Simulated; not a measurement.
# GaN/AlN superlattices of n and n bilayers along [0001]: modes against thickness

Aim: how do the zone-centre modes of GaN/AlN superlattices of n and n bilayers along [0001] change with n?

Method: DFT PBEsol, scalar-relativistic, plane waves, PAW; PAW set soft_1.

Report form: the programs' logs are mostly left out.

The structure was built from a prototype and need not be the compound's stable phase.

**1. Starting point**

The structure is trigonal, space group P3m1 (No. 156). The conventional cell has a = 3.150 Å, b = 3.150 Å, c = 5.085 Å, α = 90.00°, β = 90.00°, γ = 120.00°. Ga has 4 N at 1.92 Å nearest. Nearest to N lie 3 Al at 1.92 Å and 1 Ga at 1.92 Å. Nearest to Al lie 4 N at 1.92 Å. Nearest to N lie 3 Ga at 1.92 Å and 1 Al at 1.92 Å. Farther neighbours and most contacts between anions are not listed.

Structure file:

```cif
data_structure
_symmetry_space_group_name_H-M 'P 1'
_symmetry_Int_Tables_number 1
_cell_length_a 3.1500
_cell_length_b 3.1500
_cell_length_c 5.0850
_cell_angle_alpha 90.000
_cell_angle_beta 90.000
_cell_angle_gamma 120.000
_cell_volume 43.70
loop_
_atom_site_label
_atom_site_type_symbol
_atom_site_fract_x
_atom_site_fract_y
_atom_site_fract_z
_atom_site_occupancy
Ga1 Ga 0.33333 0.66667 0.00000 1
N2 N 0.33333 0.66667 0.37800 1
Al3 Al 0.66667 0.33333 0.50000 1
N4 N 0.66667 0.33333 0.87800 1
```

**2. First relaxation: n = 1**

Cell and atoms are relaxed together, until forces and stress fall under their thresholds.

The cell for n = 1 and its atoms are relaxed.

The input, input.yaml:

```yaml
crystal:
  lattice:
    - [3.15, 0.0, 0.0]
    - [-1.575, 2.72798, 0.0]
    - [0.0, 0.0, 5.085]
  atoms:
    - { symbol: Ga, position: [0.333333, 0.666667, 0.0] }
    - { symbol: "N", position: [0.333333, 0.666667, 0.378] }
    - { symbol: Al, position: [0.666667, 0.333333, 0.5] }
    - { symbol: "N", position: [0.666667, 0.333333, 0.878] }
kpoints:
  mp_grid: { grid: [9, 9, 6] }
hamiltonian:
  xc: pbesol
  pseudopotentials: { kind: paw, paw: { folder: soft_1 }, xc_functional: pbe }
scf:
  occupations: { method: gaussian, width: 0.02 }
output:
  forces: true
  stress: true
  eigenvalues: true
relax:
  adjacent_minimum: "off"
  f_tol: 0.004
  max_steps: 80
  cell: { stress_tol: 0.04 }
```

Launch:

```sh
> dft run input.yaml --threads 8 --pin off --max-ram 20480MiB --backend cpu --events-out ev --progress --plain --runs-dir out
```

The job ended after 8.9 s (8 threads of Arm Neoverse V1, shared host; peak memory 0.49 GiB; 42 s of CPU time).

Relaxation path:

| step | energy less that of the first step (eV) | largest force component (eV/Å) | pressure (GPa) | volume (Å³) |
| --- | --- | --- | --- | --- |
| 1 | 0.0000 | 0.9989 | 0.29 | 43.70 |
| 2 | -0.0297 | 0.4059 | -0.09 | 43.73 |
| 3 | -0.0353 | 0.0267 | 0.05 | 43.69 |
| 4 | -0.0353 | 0.0148 | 0.00 | 43.70 |
| 5 | -0.0353 | 0.0029 | 0.01 | 43.70 |
| 6* | -0.0353 | 0.0029 | 0.01 | 43.70 |

Relaxation steps marked * repeat the geometry before them on a plane-wave basis chosen anew for their cell, so energy and pressure can jump there.

The run keeps the 6 symmetry operations that it works with, so distortions that break them were not tested.

```csv
"conventional cell, symmetrised",before,after,change
a (Å),3.150,3.147,-0.1 %
b (Å),3.150,3.147,-0.1 %
c (Å),5.085,5.096,+0.2 %
volume (Å³/atom),10.92,10.92,+0.0 %
```

The atoms that moved most (Å, as changes of fractional coordinates times the final cell):

| atom | dx | dy | dz | length |
| --- | --- | --- | --- | --- |
| N2 | 0.000 | 0.000 | 0.039 | 0.039 |
| N4 | 0.000 | 0.000 | -0.036 | 0.036 |
| Al3 | 0.000 | 0.000 | -0.007 | 0.007 |

The relaxed structure:

```xyz
4
Lattice="3.1467 0.0000 0.0000 -1.5734 2.7251 0.0000 0.0000 0.0000 5.0959" Properties=species:S:1:pos:R:3 pbc="T T T"
Ga    0.0000    1.8168    0.0043
N     0.0000    1.8168    1.9649
Al    1.5734    0.9084    2.5406
N     1.5734    0.9084    4.4386
```

Numbers from this step:

```
pressure          : 0.007171 GPa
gap on the k-mesh : 2.820 eV
volume per atom   : 10.92 Å³
```

The relaxation ends at 10.92 Å³/atom.

The cell grew by 0.0 % in volume. First to last step the energy falls by 0.035 eV, across changes of basis; the largest move, 0.039 Å, is that of N2.

**3. Relaxation of a member: n = 1**

The relaxation for n = 1 is finished with tight tolerances.

input.yaml, the sections that differ from step 2:

```yaml
crystal:
  lattice:
    - [3.1467244778, 0.0, 0.0]
    - [-1.5733622389, 2.7251433365, 0.0]
    - [0.0, 0.0, 5.095873408]
  atoms:
    - { symbol: Ga, position: [0.3333333333, 0.6666666667, 0.0008413775] }
    - { symbol: "N", position: [0.3333333333, 0.6666666667, 0.3855901769] }
    - { symbol: Al, position: [0.6666666667, 0.3333333333, 0.498553116] }
    - { symbol: "N", position: [0.6666666667, 0.3333333333, 0.8710153296] }
scf:
  occupations: { method: fixed }
relax:
  adjacent_minimum: "off"
  f_tol: 0.001
  max_steps: 60
  cell: { stress_tol: 0.01 }
# kpoints, hamiltonian, output: as in step 2
```

The job ended after 3.7 s (8 threads; peak memory 0.49 GiB; 25 s of CPU time).

Little changed from the start: no atom moved by 0.005 Å and no cell edge by 0.1 %.

Numbers from this step:

| Item | Value |
| --- | --- |
| pressure | 2.40e-4 GPa |
| gap on the k-mesh | 2.819 eV |
| volume per atom | 10.93 Å³ |

The largest force component left is 0.39 meV/Å.

**4. Zone-centre modes of the member: n = 1**

The zone-centre modes follow for n = 1, with the response to a field.

input.yaml, the sections that differ from step 3:

```yaml
crystal:
  lattice:
    - [3.1466299913, 0.0, 0.0]
    - [-1.5733149957, 2.7250615088, 0.0]
    - [0.0, 0.0, 5.0963581492]
  atoms:
    - { symbol: Ga, position: [0.3333333333, 0.6666666667, 0.000872227] }
    - { symbol: "N", position: [0.3333333333, 0.6666666667, 0.3855901505] }
    - { symbol: Al, position: [0.6666666667, 0.3333333333, 0.4985536508] }
    - { symbol: "N", position: [0.6666666667, 0.3333333333, 0.8709839717] }
output:
  eigenvalues: true
phonons:
  method: dfpt
  dielectric: true
  rigid_motions: translations
# kpoints, hamiltonian, scf: as in step 3
# relax: removed
```

Elapsed: 38 s, on 8 threads; peak memory 1 GiB; 4.6 min of CPU time.

This step gave:

* sum-rule residual before enforcement: 2.33e-4 eV/Å²
* miss of the charge sum rule: 0.002439 e
* estimated error of the dielectric tensor: 0.01599
* estimated error of the Born charges: 0.01470 e
* point group: 3m
* mean high-frequency dielectric constant: 5.165
* largest Born charge (third of the trace): -2.663 e
* mean static dielectric constant: 9.493
* top of the zone-centre spectrum with the field: 808.9 cm⁻¹
* highest mode at the zone centre of this cell (no LO-TO term): 698.0 cm⁻¹
* lowest mode at the zone centre of this cell, translations apart: 181.2 cm⁻¹

Without the LO-TO term. Patterns of degenerate modes are one choice out of their space. Modes at Γ, with each element's share of the kinetic energy:

```
mode  frequency (cm⁻¹)  symmetry  Ga %  N %  Al %
   1               0.0  acoustic    56   22    22
   2               0.0  acoustic    56   22    22
   3               0.0  acoustic    56   22    22
   4             181.2         E    30   24    46
   5             181.2         E    30   24    46
   6             414.1        A1    43   20    36
   7             562.0         E    14   86     0
   8             562.0         E    14   86     0
   9             589.3        A1     1   59    40
  10             637.4         E     0   68    32
  11             637.4         E     0   68    32
  12             698.0        A1     0   98     2
```

Displacements in mode 4 (181.2 cm⁻¹), the largest set to 1:
```
Ga1  0.01 -0.51  0.00
N2  -0.02  0.94  0.00
Al3 -0.02  1.00  0.00
N4   0.01 -0.35  0.00
```

Displacements in mode 6 (414.1 cm⁻¹), the largest set to 1:
```
Ga1  0.00  0.00  0.68
N2   0.00  0.00 -0.70
Al3  0.00  0.00 -1.00
N4   0.00  0.00 -0.77
```

Levels of the cell without the LO-TO term. Lines of the infrared spectrum (strongest = 100):

```
position (cm⁻¹)  label  relative intensity
            181      E                 0.1
            414     A1                 8.1
            562      E                  81
            589     A1                  91
            637      E                 100
            698     A1                 3.5
```

Without the field, and with the three translations set apart, the lowest mode of the cell is real, 181 cm⁻¹, and the highest lies at 698.0 cm⁻¹.

The log warns of the k mesh: “the force constants stand on the 9×9×6 k-mesh, whose period is 13.96 times the interband length at k = (0.0000, 0.0000, 0.0000), direct gap 2.819 eV, under 14: take them and everything formed from them as unconverged”. So the frequencies of this run count as unconverged too.

**5. First relaxation: n = 4**

The cell for n = 4 and its atoms are relaxed.

System of this step: AlGaN2. The structure is trigonal, space group P3m1 (No. 156). Conventional cell: a = 3.150 Å, b = 3.150 Å, c = 20.340 Å, α = 90.00°, β = 90.00°, γ = 120.00°. Ga has 4 N at 1.92 Å nearest. Nearest to N lie 4 Ga at 1.92 Å. Nearest to Ga lie 4 N at 1.92 Å. Nearest to N lie 4 Ga at 1.92 Å. Farther neighbours and most contacts between anions are not listed.

The input, input.yaml:

```yaml
crystal:
  lattice:
    - [3.15, 0.0, 0.0]
    - [-1.575, 2.72798, 0.0]
    - [0.0, 0.0, 20.34]
  atoms:
    - { symbol: Ga, position: [0.333333, 0.666667, 0.0] }
    - { symbol: "N", position: [0.333333, 0.666667, 0.0945] }
    - { symbol: Ga, position: [0.666667, 0.333333, 0.125] }
    - { symbol: "N", position: [0.666667, 0.333333, 0.2195] }
    - { symbol: Ga, position: [0.333333, 0.666667, 0.25] }
    - { symbol: "N", position: [0.333333, 0.666667, 0.3445] }
    - { symbol: Ga, position: [0.666667, 0.333333, 0.375] }
    - { symbol: "N", position: [0.666667, 0.333333, 0.4695] }
    - { symbol: Al, position: [0.333333, 0.666667, 0.5] }
    - { symbol: "N", position: [0.333333, 0.666667, 0.5945] }
    - { symbol: Al, position: [0.666667, 0.333333, 0.625] }
    - { symbol: "N", position: [0.666667, 0.333333, 0.7195] }
    - { symbol: Al, position: [0.333333, 0.666667, 0.75] }
    - { symbol: "N", position: [0.333333, 0.666667, 0.8445] }
    - { symbol: Al, position: [0.666667, 0.333333, 0.875] }
    - { symbol: "N", position: [0.666667, 0.333333, 0.9695] }
kpoints:
  mp_grid: { grid: [9, 9, 2] }
hamiltonian:
  xc: pbesol
  pseudopotentials: { kind: paw, paw: { folder: soft_1 }, xc_functional: pbe }
scf:
  occupations: { method: gaussian, width: 0.02 }
output:
  forces: true
  stress: true
  eigenvalues: true
relax:
  adjacent_minimum: "off"
  f_tol: 0.004
  max_steps: 80
  cell: { stress_tol: 0.04 }
```

Elapsed: 45 s, on 8 threads; peak memory 0.92 GiB.

The steps of the relaxation:

```csv
step,energy less that of the first step (eV),largest force component (eV/Å),pressure (GPa),volume (Å³)
1,0.0000,1.0012,0.21,174.78
2,-0.1128,0.4186,-0.19,174.89
3,-0.1271,0.0997,-0.01,174.70
4,-0.1278,0.0247,0.00,174.69
5,-0.1279,0.0106,-0.02,174.71
6,-0.1278,0.0479,0.10,174.60
7,-0.1280,0.0002,0.00,174.69
8*,-0.1279,0.0002,0.00,174.69
```

Relaxation steps marked * repeat the geometry before them on a plane-wave basis chosen anew for their cell, so energy and pressure can jump there. Relaxation step 6 was tried and not accepted.

The run keeps the 6 symmetry operations that it works with, so distortions that break them were not tested.

```csv
"conventional cell, symmetrised",before,after,change
a (Å),3.150,3.148,-0.1 %
b (Å),3.150,3.148,-0.1 %
c (Å),20.340,20.355,+0.1 %
volume (Å³/atom),10.92,10.92,-0.1 %
```

The atoms that moved most (Å, as changes of fractional coordinates times the final cell):

```csv
atom,dx,dy,dz,length
N8,0.000,0.000,0.133,0.133
N16,0.000,0.000,-0.125,0.125
Al15,0.000,0.000,-0.100,0.100
Ga7,0.000,0.000,0.093,0.093
Ga1,0.000,0.000,-0.090,0.090
Al9,0.000,0.000,0.087,0.087
N6,0.000,0.000,0.065,0.065
N14,0.000,0.000,-0.062,0.062
```

The relaxed structure:

```xyz
16
Lattice="3.1480 0.0000 0.0000 -1.5740 2.7262 0.0000 0.0000 0.0000 20.3552" Properties=species:S:1:pos:R:3 pbc="T T T"
Ga    0.0000    1.8175   -0.0899
N     0.0000    1.8175    1.8680
Ga    1.5740    0.9087    2.5137
N     1.5740    0.9087    4.4724
Ga    0.0000    1.8175    5.1183
N     0.0000    1.8175    7.0769
Ga    1.5740    0.9087    7.7260
N     1.5740    0.9087    9.6896
Al    0.0000    1.8175   10.2650
N     0.0000    1.8175   12.1635
Al    1.5740    0.9087   12.7484
N     1.5740    0.9087   14.6456
Al    0.0000    1.8175   15.2303
N     0.0000    1.8175   17.1276
Al    1.5740    0.9087   17.7104
N     1.5740    0.9087   19.6094
```

This step gave:

```yaml
pressure: -0.003887 GPa
gap_on_the_k_mesh: 2.409 eV
volume_per_atom: 10.92 Å³
```

The relaxation ends at 10.92 Å³/atom.

The cell shrank by 0.1 % in volume. From the first step to the last the energy fell by 0.128 eV, across changes of basis, and the largest move was 0.13 Å (N8).

**6. A member of the series: n = 4**

The relaxation for n = 4 is finished with tight tolerances.

The input, input.yaml:

```yaml
crystal:
  lattice:
    - [3.1479983144, 0.0, 0.0]
    - [-1.5739991572, 2.7262465114, 0.0]
    - [0.0, 0.0, 20.355235876]
  atoms:
    - { symbol: Ga, position: [0.3333333333, 0.6666666667, -0.0044163184] }
    - { symbol: "N", position: [0.3333333333, 0.6666666667, 0.091768038] }
    - { symbol: Ga, position: [0.6666666667, 0.3333333333, 0.1234921556] }
    - { symbol: "N", position: [0.6666666667, 0.3333333333, 0.2197193503] }
    - { symbol: Ga, position: [0.3333333333, 0.6666666667, 0.2514468098] }
    - { symbol: "N", position: [0.3333333333, 0.6666666667, 0.3476690213] }
    - { symbol: Ga, position: [0.6666666667, 0.3333333333, 0.3795573668] }
    - { symbol: "N", position: [0.6666666667, 0.3333333333, 0.4760269406] }
    - { symbol: Al, position: [0.3333333333, 0.6666666667, 0.5042923023] }
    - { symbol: "N", position: [0.3333333333, 0.6666666667, 0.5975617573] }
    - { symbol: Al, position: [0.6666666667, 0.3333333333, 0.6262939478] }
    - { symbol: "N", position: [0.6666666667, 0.3333333333, 0.7195008541] }
    - { symbol: Al, position: [0.3333333333, 0.6666666667, 0.7482250274] }
    - { symbol: "N", position: [0.3333333333, 0.6666666667, 0.8414361734] }
    - { symbol: Al, position: [0.6666666667, 0.3333333333, 0.8700663126] }
    - { symbol: "N", position: [0.6666666667, 0.3333333333, 0.9633602611] }
kpoints:
  mp_grid: { grid: [9, 9, 2] }
hamiltonian:
  xc: pbesol
  pseudopotentials: { kind: paw, paw: { folder: soft_1 }, xc_functional: pbe }
scf:
  occupations: { method: fixed }
output:
  forces: true
  stress: true
  eigenvalues: true
relax:
  adjacent_minimum: "off"
  f_tol: 0.001
  max_steps: 60
  cell: { stress_tol: 0.01 }
```

Wall time 13 s (8 threads); peak memory 0.9 GiB.

Little changed from the start: no atom moved by 0.005 Å and no cell edge by 0.1 %.

The largest force component left is 0.20 meV/Å.

**7. Modes of this member: n = 4**

The zone-centre modes follow for n = 4, with the response to a field.

input.yaml, as its differences from that of step 6:

```diff
@@ -30,9 +30,6 @@
 output:
-  forces: true
-  stress: true
   eigenvalues: true
-relax:
-  adjacent_minimum: "off"
-  f_tol: 0.001
-  max_steps: 60
-  cell: { stress_tol: 0.01 }
+phonons:
+  method: dfpt
+  dielectric: true
+  rigid_motions: translations
```

Wall time 9 min (8 threads); peak memory 3.1 GiB.

Numbers from this step:

| Item | Value |
| --- | --- |
| sum-rule residual before enforcement | 2.41e-4 eV/Å² |
| miss of the charge sum rule | 0.05949 e |
| estimated error of the dielectric tensor | 0.04724 |
| estimated error of the Born charges | 0.02363 e |
| mean high-frequency dielectric constant | 5.184 |
| largest Born charge (third of the trace) | 2.709 e |
| mean static dielectric constant | 9.554 |
| top of the zone-centre spectrum with the field | 857.8 cm⁻¹ |
| highest mode at the zone centre of this cell (no LO-TO term) | 828.5 cm⁻¹ |
| lowest mode at the zone centre of this cell, translations apart | 69.7 cm⁻¹ |

Without the LO-TO term. Patterns of degenerate modes are one choice out of their space. The modes at Γ (shares of kinetic energy by element, %); the lowest 24 and highest 6 of 48:

```csv
mode,frequency (cm⁻¹),symmetry,Ga %,N %,Al %
1,0.0,acoustic,56,22,22
2,0.0,acoustic,56,22,22
3,0.0,acoustic,56,22,22
4,69.7,E,69,19,12
5,69.7,E,69,19,12
6,74.4,E,39,25,35
7,74.4,E,39,25,35
8,118.8,E,70,17,13
9,118.8,E,70,17,13
10,125.8,E,74,16,10
11,125.8,E,74,16,10
12,141.0,A1,66,19,15
13,151.6,E,28,26,46
14,151.6,E,28,26,46
15,152.1,A1,36,26,38
16,193.6,E,5,30,65
17,193.6,E,5,30,65
18,225.3,E,1,29,70
19,225.3,E,1,29,70
20,258.9,A1,74,13,13
21,282.1,A1,57,16,27
22,333.3,A1,61,11,28
23,414.6,A1,13,22,65
24,499.6,A1,3,13,83
43,695.4,A1,8,91,1
44,703.7,A1,5,95,1
45,736.7,A1,4,83,13
46,763.0,A1,3,76,21
47,808.1,A1,2,71,27
48,828.5,A1,0,68,31
```

Displacements in mode 4 (69.7 cm⁻¹), the largest set to 1:
```
Ga1 -0.96 -0.07  0.00
N2  -0.43 -0.03  0.00
Ga3 -0.40 -0.03  0.00
N4   0.44  0.03  0.00
Ga5  0.51  0.04  0.00
N6   0.96  0.07  0.00
Ga7  1.00  0.08  0.00
N8   0.65  0.05  0.00
Al9  0.61  0.05  0.00
N10  0.20  0.02  0.00
Al11 0.16  0.01  0.00
N12 -0.30 -0.02  0.00
Al13-0.35 -0.03  0.00
N14 -0.71 -0.05  0.00
Al15-0.74 -0.06  0.00
N16 -0.93 -0.07  0.00
```

Displacements in mode 15 (152.1 cm⁻¹), the largest set to 1:
```
Ga1  0.00  0.00  0.07
N2   0.00  0.00  0.36
Ga3  0.00  0.00  0.65
N4   0.00  0.00  0.67
Ga5  0.00  0.00  0.67
N6   0.00  0.00  0.39
Ga7  0.00  0.00  0.11
N8   0.00  0.00 -0.25
Al9  0.00  0.00 -0.53
N10  0.00  0.00 -0.79
Al11 0.00  0.00 -0.94
N12  0.00  0.00 -1.00
Al13 0.00  0.00 -0.95
N14  0.00  0.00 -0.79
Al15 0.00  0.00 -0.56
N16  0.00  0.00 -0.27
```

Levels of the cell without the LO-TO term. Lines of the infrared spectrum (strongest = 100):

```csv
position (cm⁻¹),lines merged,relative intensity
70,1,0.0
74,1,0.0
119,1,0.0
126,1,0.0
141,1,0.1
152,2,0.0
194,1,0.0
225,1,0.0
259,1,0.0
282,1,0.1
333,1,0.0
415,1,1.1
500,1,0.7
558,1,100
563,1,42
567,1,46
570,1,1.9
574,1,0.3
624,1,0.5
627,1,0.1
632,1,46
637,1,65
683,1,0.1
695,1,0.0
704,1,0.1
737,1,0.0
763,1,7.8
808,1,6.8
828,1,0.0
```

Without the field, and with the three translations set apart, the lowest mode of the cell is real, 69.7 cm⁻¹, and the highest lies at 828.5 cm⁻¹.

The log warns of the k mesh: “the force constants stand on the 9×9×2 k-mesh, whose period is 13.71 times the interband length at k = (0.0000, 0.0000, 0.0000), direct gap 2.409 eV, under 14: take them and everything formed from them as unconverged”. So the frequencies of this run count as unconverged too.

**8. The series together**

The members are set side by side, also those not shown above.

Levels are modes at the zone centre of the cell, translations apart, without the LO-TO term; they are counted by rank, so a column need not follow one mode. The axis is the Cartesian z axis of the cell. Cells along the series:

| n | atoms in the cell | space group | volume (Å³/atom) | first cell vector (Å) | period along the axis (Å) | lowest level (cm⁻¹) | second level from below (cm⁻¹) | third level from below (cm⁻¹) | highest level (cm⁻¹) | IR-weighted mean mode (cm⁻¹) | gap on mesh (eV) | ε∞ along the axis | ε∞ across the axis, mean | ε0 along the axis | ε0 across the axis, mean | largest Born charge in size, a third of the trace (e) | top mode with the field, highest of q along x, y and z (cm⁻¹) |
| --- | --- | --- | --- | --- | --- | --- | --- | --- | --- | --- | --- | --- | --- | --- | --- | --- | --- |
| 1 | 4 | P3m1 | 10.93 | 3.147 | 5.096 | 181.2 | 414.1 | 562 | 698 | 594.6 | 2.819 | 5.279 | 5.108 | 10.27 | 9.103 | 2.663 | 808.9 |
| 2 | 8 | P3m1 | 10.92 | 3.147 | 10.18 | 116.4 | 135.4 | 204 | 766.1 | 595.3 | 2.708 | 5.287 | 5.113 | 10.4 | 9.092 | 2.705 | 837.7 |
| 3 | 12 | P3m1 | 10.92 | 3.148 | 15.27 | 88.68 | 96.05 | 133.9 | 807.2 | 596 | 2.557 | 5.29 | 5.122 | 10.45 | 9.09 | 2.707 | 851.4 |
| 4 | 16 | P3m1 | 10.92 | 3.148 | 20.36 | 69.7 | 74.36 | 118.8 | 828.5 | 596.4 | 2.409 | 5.296 | 5.129 | 10.47 | 9.094 | 2.709 | 857.8 |

**9. What came out**

```yaml
members: 4
highest_level_no_lo_to_term_n_1: 698.0 cm⁻¹
highest_level_no_lo_to_term_n_4: 828.5 cm⁻¹
```

What this shows: From n = 1 to 4 the lowest level goes from 181.2 to 69.7 cm⁻¹ and the highest from 698.0 to 828.5 cm⁻¹. These are levels by rank and need not be the same mode. The cells are relaxed freely, with no substrate to hold their plane. With the field response the log warns that the k mesh is coarse for the force constants too, so the frequencies are to be taken as unconverged. These are harmonic frequencies at zero temperature: anharmonic shifts, linewidths and thermal expansion are left out. The PAW files were made for PBE; the program adapts parts of them to the functional of the run, but their partial waves stay those of PBE, an approximation that was not tested in this session.

[Logs are printed without paths, hosts, clocks, repeated set-up lines and the standing remarks that a program may print on its own settings, such as how far it seeks lower states.]

[Hosts, paths, dates, database ids (printed as entryN), source tags and the programs' standing remarks are cut or masked in the printed files.]
